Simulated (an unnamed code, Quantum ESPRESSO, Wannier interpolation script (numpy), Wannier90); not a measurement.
# 1T ScF2 monolayer in the unnamed code and in Quantum ESPRESSO with Wannier90, part 3 of 3

Aim: run one cell of 1T ScF2 monolayer through two programs and see how far the Hall conductivities agree.

unnamed code, and Quantum ESPRESSO with Wannier90; PBE, plane waves, spinors with spin–orbit coupling; Wannier interpolation.

So far. Step 7 (Berry-phase sums): On the meshes from coarse to fine the spin Hall component z:xy at 100 K reads 0.023, 0.027 and 0.027 (hbar/e) e²/h. The value is small. Step 8 (SCF on spinors, Quantum ESPRESSO): The run ends ferromagnetic, in the typed pattern.

**12. Interpolation on dense meshes**

Level of this step: Wannier interpolation of PBE plane-wave DFT on spinors with spin-orbit coupling, PseudoDojo norm-conserving fully relativistic potentials; rigid bands, intrinsic parts; majority spin along the axis (Wannier interpolation script (numpy)).

The same sums are made on Wannier90's model.

A script takes Wannier90's subspace and gauge as they are, with no iterations of its own, and reads the exact spin matrices. Pairs of states closer than 0.02 eV are damped in the spin and orbital sums (the key broadening serves the optics alone). Meshes are rounded to multiples of the Wannier mesh, and the results are averaged over the point group, which imposes its zeros and equalities. The cell holds 15.6 Å along the normal, vacuum included. Logs give S/cm of that cell; tables and results give the sheet's conductance, and components with a current or field along the normal have no meaning. The axis is that of the majority spin, which the programs print as a positive magnetization.

berry.in reads:

```
seed = w
model = wannier90
reduce_mesh = true
fermi_energy = 0.99172
temperature = 100
threads = 4
electrons = 17
moments = 0.000 -0.000 0.514  -0.000 0.000 0.030  -0.000 0.000 0.030
meshes = 60 60 1  125 125 1  190 190 1
outer_window = -26.08 23.11
frozen_window = -26.08 3.24
broadening = 0.2
plane = -0.5 -0.5 -0.0  1 0 0  0 1 0
plane_points = 61
node_window = 0.2
node_mesh = 14
```

Launch:

```sh
$ python berry.py berry.in
```

Log:

```text
Wannier interpolation of Berry-phase quantities

 bands 94, functions 28, k-points 25 (5 5 1), neighbours 8
 states in the outer window: 84 to 93; frozen: 22 to 26
 subspace: Omega_I = 25.7874 A^2 [...]; least singular value of the projections 1.14e-12; [...]; share on the trial orbitals 0.9519
 total spread 34.9519 A^2
   n      centre (A)                     spread (A^2)
   1    0.0000    0.0000    7.8099     3.7620
   2    0.0000    0.0000    7.8100     3.9378
   3    0.0000    0.0000    7.8100     1.0874
   4    0.0000    0.0000    7.8100     1.0983
   5   -0.0128    0.0049    7.8099     1.8213
   6   -0.0033    0.0117    7.8100     1.9881
[...]
sums are averaged over 12 operations of the point group (6 with time reversal)
 Fermi level of the model for 17 electrons at 100 K: 1.0299 eV (+38 meV from the typed one)
 model ready after 1 s

 anomalous Hall conductivity at the Fermi level (S/cm)
   mesh            T = 0: yz          zx          xy    |  T: yz          zx          xy       seconds   points summed
   60   60    1          0.0         0.0         2.7  |         0.0         0.0         2.9       1.4      3600
  125  125    1          0.0         0.0         2.1  |         0.0         0.0         2.3       0.7      1625
  190  190    1          0.0         0.0         2.0  |         0.0         0.0         2.3       1.4      3500
 mesh 60 60 1: spin Hall z:xy x:yz y:zx      -0.3       0.3       0.2; orbital     148.0     -44.4    -296.0; Nernst   0.000   0.000  -0.019
 mesh 125 125 1: spin Hall z:xy x:yz y:zx      -0.3       0.3       0.1; orbital     148.2     -44.4    -296.2; Nernst   0.000   0.000  -0.021
 mesh 190 190 1: spin Hall z:xy x:yz y:zx      -0.3       0.3       0.1; orbital     148.4     -44.4    -296.4; Nernst   0.000   0.000  -0.021
 largest part removed by the averaging on the shifted mesh 60 60 1 (noise of model and mesh): ahc 0, shc 0, ohc 1

 at the Fermi level, T = 100 K: states below 17.000, density of states 1.220 /eV a cell
 anomalous Nernst conductivity yz zx xy (A/(m K)):     0.000     0.000    -0.021
 plasma energies xx yy zz (eV):    0.952    0.952    0.000
 spin moment of the model (muB):    0.000    0.000    0.913
 orbital moment about the atoms (muB):   0.0000   0.0000  -0.0140
 spin Hall conductivity ((hbar/e) S/cm); rows current, columns field
   x        -0.6        0.0        0.0
             0.0        0.6        0.3
             0.0       -0.1        0.0
   y         0.0        0.6       -0.3
             0.6        0.0        0.0
             0.1        0.0        0.0
   z         0.0       -0.3        0.0
             0.3        0.0        0.0
             0.0        0.0        0.0
 orbital (atom-centred) Hall conductivity ((hbar/e) S/cm); rows current, columns field
   x        93.0        0.0        0.0
             0.0      -93.0      -44.4
             0.0      296.4        0.0
   y         0.0      -93.0       44.4
           -93.0        0.0        0.0
          -296.4        0.0        0.0
   z         0.0      148.4        0.0
          -148.4        0.0        0.0
             0.0        0.0        0.0
[...]
curvature map on 61 x 61 points: largest |Omega| x y z (A^2)        0.1        0.1        2.2

 touching points of neighbouring bands within 0.2 eV: 0 found (0 s; the search isn't exhaustive)
    k (fractional)              lower band  E-EF (eV)  Chern number

 done after 7 s
```

Wall time 6.9 s (4 threads of Arm Neoverse V1, shared host); peak memory 0.2 GiB.

Counting electrons on the dense mesh moves the Fermi energy by +38 meV from the typed one; the mesh and smearing of the self-consistent run and the miss of the model all enter. All sums of the script use the moved value.

The model follows the run's bands within 1.5 eV of the Fermi energy to 36 meV r.m.s. and 203 meV at worst, inside the 50 and 400 meV that were set as limits.

On the meshes from coarse to fine the Hall conductance at 100 K reads 0.012, 0.009 and 0.009 e²/h. The value is small.

On the meshes from coarse to fine the spin Hall component z:xy at 100 K reads -0.001, -0.001 and -0.001 (hbar/e) e²/h. The value is small.

**13. The two chains compared**

Potentials: norm-conserving in the unnamed code, norm-conserving in Quantum ESPRESSO (the same PseudoDojo files). Cutoffs 910 and 966 eV, self-consistent meshes 8×8×1 and 8×8×1, smearing 0.05 and 0.05 eV.

```
                                              quantity  unnamed  Quantum ESPRESSO
                          Hall conductivity, xy (e²/h)   -0.042             0.009
                spin Hall conductivity ((hbar/e) e²/h)    0.027            -0.001
miss along the path near the Fermi energy, r.m.s. (eV)  0.01677            0.0358
```

The runs together. The anomalous Hall conductivity by shift of the Fermi energy, zero at the neutral filling:

```
shift of the Fermi energy (eV)  unnamed (e²/h)  Quantum ESPRESSO (e²/h)
                         -1.50              0                   -0.002
                         -1.35              0                   -0.002
                         -1.20              0                   -0.002
                         -1.05              0                   -0.002
                         -0.95              0                   -0.002
                         -0.80              0                   -0.002
                         -0.65          0.001                   -0.002
                         -0.50          0.002                   -0.003
                         -0.35          0.003                   -0.006
                         -0.20          -0.01                   -0.008
                         -0.05          -0.04                   -0.001
                          0.00         -0.042                    0.009
                          0.05          0.026                    0.049
                          0.20          -0.66                   -0.513
                          0.35         -0.037                   -0.016
                          0.50           1.03                    0.165
                          0.65          0.064                    0.127
                          0.80          0.101                    0.115
                          0.95         -0.768                    -0.18
                          1.05         -0.205                    0.454
                          1.20          0.187                     0.61
                          1.35          0.127                    0.739
                          1.50          -0.06                    0.554
```

**14. Results**

```
Hall conductivity, xy, unnamed           : -0.042 e²/h
Hall conductivity, xy, Quantum ESPRESSO  : 0.009 e²/h
spin Hall conductivity, unnamed          : 0.027 (hbar/e) e²/h
spin Hall conductivity, Quantum ESPRESSO : -0.001 (hbar/e) e²/h
```

At the Fermi energy the Hall values are small in both programs, -0.042 and 0.009. At the Fermi energy the spin Hall values are small in both programs, 0.027 and -0.001. In doubt for the unnamed code: the Hall value (a trial orbital is missing at some k-point) and the spin Hall value (a trial orbital is missing at some k-point). A shift of the Fermi energy by ±0.1 eV moves the largest component of the unnamed-code model between -0.042 and 0.987 e²/h, so doping, disorder or another functional can change it much. In doubt for Quantum ESPRESSO: the Hall value (a trial orbital is missing at some k-point) and the spin Hall value (a trial orbital is missing at some k-point). Over the scan the two curves (xy) lie furthest apart at a shift of 1.00 eV (-1.33 against -0.371), which is 72 % of the larger curve's peak. Both models are summed by one script on like meshes, so this tests the states and the Wannier functions, not the sum. The spin operators differ too: projected for the unnamed code, exact for Quantum ESPRESSO. The self-consistent runs give net moments of 0.93 and 0.93 μB a cell. In the results only the spin Hall component with the spin along the moments is given; where spin–orbit splittings are small, it also hangs on the damping of close pairs (0.02 eV here). Only the intrinsic part is computed; wherever there are carriers, scattering adds side-jump and skew parts of either sign. The typed magnetic state was kept; it was not shown to be the lowest, and a real sample may order otherwise. Without a Hubbard U, semilocal functionals describe the d shells of such compounds poorly.

[Logs and program files are shortened in this print: banners, set-up blocks, solver, clock and traceback lines can be left out without a mark of their own.]

[Logs are printed without paths, hosts, clocks, repeated set-up lines and the standing remarks that a program may print on its own settings, such as how far it seeks lower states.]

[Hosts, paths, dates, database ids (printed as entryN), source tags and the programs' standing remarks are cut or masked in the printed files.]

[Where a cell is said to come from a database of computed structures, the database is the Materials Project.]

[Lattice constants of own cells that a recipe calls measured were typed without a cited source.]

[This study's Quantum ESPRESSO runs used version 7.5.]
